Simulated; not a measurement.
# The 1T-MgF2 bilayer (AA) between two gates

Aim: screening and gap of the neutral 1T-MgF2 bilayer (AA) between oppositely charged gates.

Program: an electronic-structure code. Level of theory: plane-wave DFT, PBE-D3(BJ), built-in PAW. Results are calculated unless marked as measured.

This is a report of a sequence of runs, with most program output left out.

## (1) Starting point

The cell holds 6 atoms: 4 F and 2 Mg. Cell: a = 3.100 Å, b = 3.100 Å, c = 43.578 Å, α = 90.0°, β = 90.0°, γ = 120.0°. Regions: layer 1: 1T-MgF2, 3 atoms (2 F and 1 Mg); layer 2: 1T-MgF2, 3 atoms (2 F and 1 Mg). Vacuum lies along c.

## (2) Relaxation

The starting cell is a guess, so the in-plane lattice and the atoms are relaxed first, with the slab cut off from its images along the normal.

input.yaml reads:

```yaml
crystal:
  lattice:
    - [3.1, 0.0, 0.0]
    - [-1.55, 2.6846787517, 0.0]
    - [0.0, 0.0, 43.577708762]
  atoms:
    - { symbol: F, position: [0.6666666667, 0.3333333333, 0.427971101] }
    - { symbol: Mg, position: [0.0, 0.0, 0.4484959798] }
    - { symbol: F, position: [0.3333333333, 0.6666666667, 0.4690208586] }
    - { symbol: F, position: [0.6666666667, 0.3333333333, 0.5309791414] }
    - { symbol: Mg, position: [0.0, 0.0, 0.5515040202] }
    - { symbol: F, position: [0.3333333333, 0.6666666667, 0.572028899] }
  periodic: [true, true, false]
kpoints:
  mp_grid: { grid: [12, 12, 1] }
hamiltonian:
  xc: pbe
  dispersion: d3bj
scf:
  occupations: { method: fermi_dirac, width: 0.05 }
  convergence: { dr2_threshold: 1.0e-09 }
relax:
  f_tol: 0.004
  max_steps: 90
  cell: {}
output:
  write_potential: true
  write_density: true
  volumetric_format: npy
```

Launch:

```bash
$ dft run input.yaml --threads 4 --pin off --max-ram 6144MiB --backend cpu --events-out ev --progress --plain --runs-dir out
```

Wall time 14 s (4 threads of Intel Xeon Platinum 8375C at 2.90GHz (Ice Lake), shared host); peak memory 0.79 GiB.

Step by step:

```
step  energy less that of the first step (eV)  largest force component (eV/Å)  volume (Å³)
   1                                   0.0000                          0.5239       362.68
   2                                  -0.0436                          0.1918       359.08
   3                                  -0.0519                          0.0287       359.58
   4                                  -0.0517                          0.0038       360.65
   5                                  -0.0513                          0.0007       361.37
  6*                                  -0.0503                          0.0007       361.37
```

Relaxation steps marked * repeat the geometry before them on a plane-wave basis chosen anew for their cell, so energy and pressure can jump there.

The run keeps the 12 symmetry operations that it works with, so distortions that break them were not tested.

```
cell as run  before  after  change
      a (Å)   3.100  3.094  -0.2 %
      b (Å)   3.100  3.094  -0.2 %
```

The atoms that moved most (Å, along periodic axes as changes of fractional coordinates times the final cell, across vacuum about the mean position):

```
atom     dx     dy      dz  length
  F3  0.000  0.000   0.069   0.069
  F4  0.000  0.000  -0.069   0.069
  F1  0.000  0.000  -0.031   0.031
  F6  0.000  0.000   0.031   0.031
 Mg2  0.000  0.000   0.022   0.022
 Mg5  0.000  0.000  -0.022   0.022
```

Final coordinates:

```xyz
6
Lattice="3.0944 0.0000 0.0000 -1.5472 2.6799 0.0000 0.0000 0.0000 43.5777" Properties=species:S:1:pos:R:3
F     1.5472    0.8933   18.6194
Mg    0.0000    0.0000   19.5660
F     0.0000    1.7866   20.5079
F     1.5472    0.8933   23.0698
Mg    0.0000    0.0000   24.0117
F     0.0000    1.7866   24.9583
```

This step gave:

```
gap on the k-mesh : 7.177 eV
```

The lattice constant a goes from 3.100 to 3.094 Å.

## (3) Gated layer, displacement field 0, start network

The slab is cut off from its images along the normal. Two sheets of opposite charge stand for the gates, so the stack stays neutral in a displacement field; barriers ahead of the sheets keep electrons from leaking to them. The uncharged case sets the zero.

The cell differs from the one that the last finished run ended in (c 43.578 → 42.639 Å).

input.yaml reads:

```yaml
crystal:
  lattice:
    - [3.0944337762, 0.0, 0.0]
    - [-1.5472168881, 2.6798582605, 0.0]
    - [0.0, 0.0, 42.6389842205]
  atoms:
    - { symbol: F, position: [0.6666666667, 0.3333333333, 0.4256668007] }
    - { symbol: Mg, position: [0.0, 0.0, 0.4478683586] }
    - { symbol: F, position: [0.3333333333, 0.6666666667, 0.4699591049] }
    - { symbol: F, position: [0.6666666667, 0.3333333333, 0.5300408951] }
    - { symbol: Mg, position: [0.0, 0.0, 0.5521316414] }
    - { symbol: F, position: [0.3333333333, 0.6666666667, 0.5743331993] }
  periodic: [true, true, false]
  symmetry: { detect: true }
kpoints:
  mp_grid: { grid: [30, 30, 1] }
  band_path:
    path: [[0, 0, 0], [0.5, 0, 0], [0.33333333, 0.33333333, 0], [0, 0, 0]]
    npoints: 16
hamiltonian:
  xc: pbe
  dispersion: d3bj
scf:
  occupations: { method: fermi_dirac, width: 0.02585 }
  convergence: { dr2_threshold: 1.0e-10 }
output:
  forces: true
  eigenvalues: true
  dos: { projected: true, e_range: [-3, 3], de: 0.01 }
  write_potential: true
  write_density: true
  volumetric_format: npy
  elf: true
external_charges:
  - { charge: 0, barrier: 10, axis: 3, height: 27.989, sigma: 0.25 }
  - { charge: 0, barrier: 10, axis: 3, height: 14.65, sigma: 0.25 }
```

Elapsed: 29 s, on 4 threads; peak memory 1.3 GiB; 1.9 min of CPU time.

Numbers from this step:

```yaml
gap_on_the_k_mesh: 7.189 eV
gap_along_the_path: 7.190 eV
smallest_direct_gap_along_the_path: 7.295 eV
gap_the_smaller_of_path_and_mesh: 7.189 eV
potential_beyond_the_upper_barrier_and_gate_less_the_barrier_from_the_fermi_level: 6.032 eV
```

Running mean over a fixed 2.5 Å (it still follows the layers) of the planar mean; beyond a gate it holds the 10 eV model barrier. Electron's electrostatic potential energy less the Fermi level against z:

```
z (Å)  electron's electrostatic potential energy less the Fermi level (eV)
    4                                                                 16.0
    5                                                                 16.0
    6                                                                 16.0
    7                                                                 16.0
    8                                                                 16.0
    9                                                                 16.0
   10                                                                 16.0
   11                                                                 16.0
   12                                                                 16.0
   13                                                                 16.0
   14                                                                 13.6
   15                                                                 9.64
   16                                                                 6.20
   17                                                                 3.48
   18                                                                -2.47
   19                                                                -7.08
   20                                                                -3.71
   21                                                                 1.73
   22                                                                0.307
   23                                                                -5.57
   24                                                                -5.96
   25                                                              -0.0222
   26                                                                 5.00
   27                                                                 7.16
   28                                                                 11.1
   29                                                                 15.0
   30                                                                 16.0
   31                                                                 16.0
   32                                                                 16.0
   33                                                                 16.0
   34                                                                 16.0
   35                                                                 16.0
   36                                                                 16.0
   37                                                                 16.0
   38                                                                 16.0
   39                                                                 16.0
```

The density of states stays at 0 states/eV a cell for energy from -3 to 3.01 eV.

The projected DOS per atom is 0 states/eV all over the map of height of the atomic layer and energy from the Fermi level.

Electronic bands along the path, in eV, zero at the Fermi level of the run, which the smearing sets inside the gap:

```
  point  band 21  band 22  band 23  band 24  band 25  band 26  band 27  band 28
      Γ    -4.16    -4.13    -4.13    -3.75     3.54     4.32     5.68     6.88
halfway    -4.27    -4.22    -3.83    -3.67     5.42     5.99     6.89     8.18
      M    -4.32    -4.20    -4.02    -3.99     8.68     8.79     9.08     9.35
halfway    -4.29    -4.09    -3.99    -3.92     9.00     9.30     9.60     9.66
      K    -4.12    -4.12    -3.94    -3.94     9.39    10.13    10.31    10.31
halfway    -4.38    -4.33    -3.80    -3.69     5.95     6.47     7.29     8.59
      Γ    -4.16    -4.13    -4.13    -3.75     3.54     4.32     5.68     6.88
```

ELF in the ca plane at fractional y = 0.000, with atoms of Mg within 0.2 Å of it. It is the smooth field of the valence electrons, not physical close to the nuclei.

Ten even steps from '0' (0.00) to '9' (0.62), each cell a mean:
```
00000000000000000000005564000000004555000000
00000000000000000001211320120000210231121000
00000000000000000025773014762003674103774200
00000000000000000137995127984004897216996310
00000000000000000136895126983004896215986310
00000000000000000013541002441001441001453100
00000000000000000000003552000000002553000000
00000000000000000000016455000000005446100000
```
Columns run along c (16.0 Å, from fractional 0.25 to 0.62 of the cell), rows up along a (3.1 Å). Atoms in or near the plane, at fractional coordinates: Mg at (0.45, 0.00), Mg at (0.55, 0.00).

Electrostatic potential energy in the ca plane at fractional y = 0.000, with atoms of Mg within 0.2 Å of it. With pseudopotentials it is smooth inside the atoms' cores, unlike the true potential.

Ten even steps from '0' (-58 eV) to '9' (10 eV), each cell a mean:
```
99999999999988888888762003678888763002678888
99999999999988888888775446788888876446778888
99999999999988888888877777788888877777788888
99999999999988888888887777888888887777888888
99999999999988888888877777888888877777788888
99999999999988888888876667788888877666788888
99999999999988888888764125778888775214678888
99999999999988888888761002678888762001678888
```
Columns run along c (16.0 Å, from fractional 0.25 to 0.62 of the cell; values clipped at the 3rd and 97th percentile), rows up along a (3.1 Å). Atoms in or near the plane, at fractional coordinates: Mg at (0.45, 0.00), Mg at (0.55, 0.00).

Valence density in the ca plane at fractional y = 0.000, with atoms of Mg within 0.2 Å of it. It is the smooth field of the valence electrons, not physical close to the nuclei.

Ten steps, logarithmic in the rise over the least value, from '0' (0 e/Å³) to '9' (23 e/Å³), each cell a mean:
```
00000000000000000000015884000000004885000000
00000000000000000000001331000000001331000000
00000000000000000000111111110000111111110000
00000000000000000001121111210000121111210000
00000000000000000000111111110000111111110000
00000000000000000000011111100000011111100000
00000000000000000000003662000000002663000000
00000000000000000000016995000000005996100000
```
Columns run along c (16.0 Å, from fractional 0.25 to 0.62 of the cell), rows up along a (3.1 Å). Atoms in or near the plane, at fractional coordinates: Mg at (0.45, 0.00), Mg at (0.55, 0.00).

The gap, the smaller of path and mesh, is 7.189 eV.

## (4) Gated layer, displacement field 1.81 V/nm

input.yaml, as its differences from that of step 3:

```diff
@@ -28,3 +28,2 @@
   eigenvalues: true
-  dos: { projected: true, e_range: [-3, 3], de: 0.01 }
   write_potential: true
@@ -32,5 +31,6 @@
   volumetric_format: npy
-  elf: true
 external_charges:
   - { charge: 0, barrier: 10, axis: 3, height: 27.989, sigma: 0.25 }
+  - { charge: -0.008293, axis: 3, height: 29.489, sigma: 0.5 }
   - { charge: 0, barrier: 10, axis: 3, height: 14.65, sigma: 0.25 }
+  - { charge: 0.008293, axis: 3, height: 13.15, sigma: 0.5 }
```

Elapsed: 35 s, on 4 threads; peak memory 1.1 GiB.

Numbers from this step:

| Item | Value |
| --- | --- |
| gap on the k-mesh | 6.970 eV |
| gap along the path | 6.971 eV |
| smallest direct gap along the path | 7.127 eV |
| gap, the smaller of path and mesh | 6.970 eV |
| potential beyond the upper barrier and gate, less the barrier, from the Fermi level | 7.111 eV |

Electronic bands along the path, in eV, zero at the Fermi level of the run, which the smearing sets inside the gap:

```
  point  band 21  band 22  band 23  band 24  band 25  band 26  band 27  band 28
      Γ    -4.32    -3.95    -3.95    -3.70     3.43     4.32     5.63     6.87
halfway    -4.39    -4.05    -3.99    -3.55     5.28     5.98     6.88     8.15
      M    -4.31    -4.15    -4.04    -3.82     8.55     8.69     9.04     9.39
halfway    -4.39    -4.23    -3.95    -3.77     8.94     9.12     9.45     9.77
      K    -4.33    -4.26    -3.86    -3.77     9.32     9.96    10.06    10.28
halfway    -4.31    -4.16    -3.97    -3.55     5.80     6.46     7.29     8.55
      Γ    -4.32    -3.95    -3.95    -3.70     3.43     4.32     5.63     6.87
```

Force by atom:

```
atom  x (eV/Å)  y (eV/Å)  z (eV/Å)   size
  F1     0.000     0.000    -0.079  0.079
 Mg2     0.000     0.000     0.160  0.160
  F3     0.000     0.000    -0.080  0.080
  F4     0.000     0.000    -0.080  0.080
 Mg5     0.000     0.000     0.159  0.159
  F6     0.000     0.000    -0.080  0.080
```

The gap, the smaller of path and mesh, is 6.970 eV.

## (5) Gated layer, displacement field -1.81 V/nm

input.yaml, as its differences from that of step 4:

```diff
@@ -33,4 +33,4 @@
   - { charge: 0, barrier: 10, axis: 3, height: 27.989, sigma: 0.25 }
-  - { charge: -0.008293, axis: 3, height: 29.489, sigma: 0.5 }
+  - { charge: 0.008293, axis: 3, height: 29.489, sigma: 0.5 }
   - { charge: 0, barrier: 10, axis: 3, height: 14.65, sigma: 0.25 }
-  - { charge: 0.008293, axis: 3, height: 13.15, sigma: 0.5 }
+  - { charge: -0.008293, axis: 3, height: 13.15, sigma: 0.5 }
```

Wall time 34 s (4 threads); peak memory 1.1 GiB.

The electronic bands at the labelled points (eV, zero at the Fermi level of the run, which the smearing sets inside the gap):

(Unchanged from step 4.)

The gap, the smaller of path and mesh, is 6.970 eV.

## (6) Gated layer, displacement field 3.62 V/nm

input.yaml, as its differences from that of step 5:

```diff
@@ -33,4 +33,4 @@
   - { charge: 0, barrier: 10, axis: 3, height: 27.989, sigma: 0.25 }
-  - { charge: 0.008293, axis: 3, height: 29.489, sigma: 0.5 }
+  - { charge: -0.016585, axis: 3, height: 29.489, sigma: 0.5 }
   - { charge: 0, barrier: 10, axis: 3, height: 14.65, sigma: 0.25 }
-  - { charge: -0.008293, axis: 3, height: 13.15, sigma: 0.5 }
+  - { charge: 0.016585, axis: 3, height: 13.15, sigma: 0.5 }
```

The job ended after 30 s (4 threads; peak memory 1.1 GiB; 2 min of CPU time).

The gap, the smaller of path and mesh, is 6.552 eV.

## (7) Gated layer, displacement field -3.62 V/nm

input.yaml, as its differences from that of step 6:

```diff
@@ -28,2 +28,3 @@
   eigenvalues: true
+  dos: { projected: true, e_range: [-3, 3], de: 0.01 }
   write_potential: true
@@ -31,6 +32,7 @@
   volumetric_format: npy
+  elf: true
 external_charges:
   - { charge: 0, barrier: 10, axis: 3, height: 27.989, sigma: 0.25 }
-  - { charge: -0.016585, axis: 3, height: 29.489, sigma: 0.5 }
+  - { charge: 0.016585, axis: 3, height: 29.489, sigma: 0.5 }
   - { charge: 0, barrier: 10, axis: 3, height: 14.65, sigma: 0.25 }
-  - { charge: 0.016585, axis: 3, height: 13.15, sigma: 0.5 }
+  - { charge: -0.016585, axis: 3, height: 13.15, sigma: 0.5 }
```

Elapsed: 33 s, on 4 threads; peak memory 1.1 GiB; 2.1 min of CPU time.

The density of states stays at 0 states/eV a cell for energy from -3 to 3 eV.

The gap, the smaller of path and mesh, is 6.552 eV.

## (8) Gated layer, displacement field 5.43 V/nm

input.yaml, as its differences from that of step 7:

```diff
@@ -35,4 +35,4 @@
   - { charge: 0, barrier: 10, axis: 3, height: 27.989, sigma: 0.25 }
-  - { charge: 0.016585, axis: 3, height: 29.489, sigma: 0.5 }
+  - { charge: -0.024878, axis: 3, height: 29.489, sigma: 0.5 }
   - { charge: 0, barrier: 10, axis: 3, height: 14.65, sigma: 0.25 }
-  - { charge: -0.016585, axis: 3, height: 13.15, sigma: 0.5 }
+  - { charge: 0.024878, axis: 3, height: 13.15, sigma: 0.5 }
```

The job ended after 32 s (4 threads; peak memory 1.1 GiB).

The gap, the smaller of path and mesh, is 6.050 eV.

## (9) The series together

This step: plane-wave DFT, PBE-D3(BJ), built-in PAW; response to a displacement field between two gates.

The potential behind each gate is read from every run and counted from the uncharged case.

This step gave:

| Item | Value |
| --- | --- |
| electrostatic distance between the gates | 12.26 Å |
| geometric distance between the gates | 16.34 Å |

Electron's potential behind the upper gate less behind the lower, less the value without field. Step of the electron's potential energy between the gates against displacement field D/eps0:

```
displacement field D/eps0 (V/nm)  step of the electron's potential energy between the gates (eV)
                           -3.62                                                           -4.44
                           -1.81                                                           -2.22
                            0.00                                                               0
                            1.81                                                            2.22
                            3.62                                                            4.44
                            5.43                                                            6.66
```

The smaller of the gaps on the path and on the k-mesh, counted as 0 under 0.03 eV. Gap against displacement field D/eps0:

```
displacement field D/eps0 (V/nm)  gap (eV)
                           -3.62      6.55
                           -1.81      6.97
                            0.00      7.19
                            1.81      6.97
                            3.62      6.55
                            5.43      6.05
```

By hand: 5.43 V/nm over the 16.34 Å between the sheets would give 8.87 V in vacuum; the run has 6.66 V, as over 12.26 Å.

(Part 1 of 2 ends here.)

[Logs are printed without paths, hosts, clocks, repeated set-up lines and the standing remarks that a program may print on its own settings, such as how far it seeks lower states.]

[Hosts, paths, dates, database ids (printed as entryN), source tags and the programs' standing remarks are cut or masked in the printed files.]

[Maps of the electrostatic potential energy from the program leave out the sawtooth potential of an applied field or a dipole correction, so their vacuum need not be flat; planar profiles and work functions include it.]
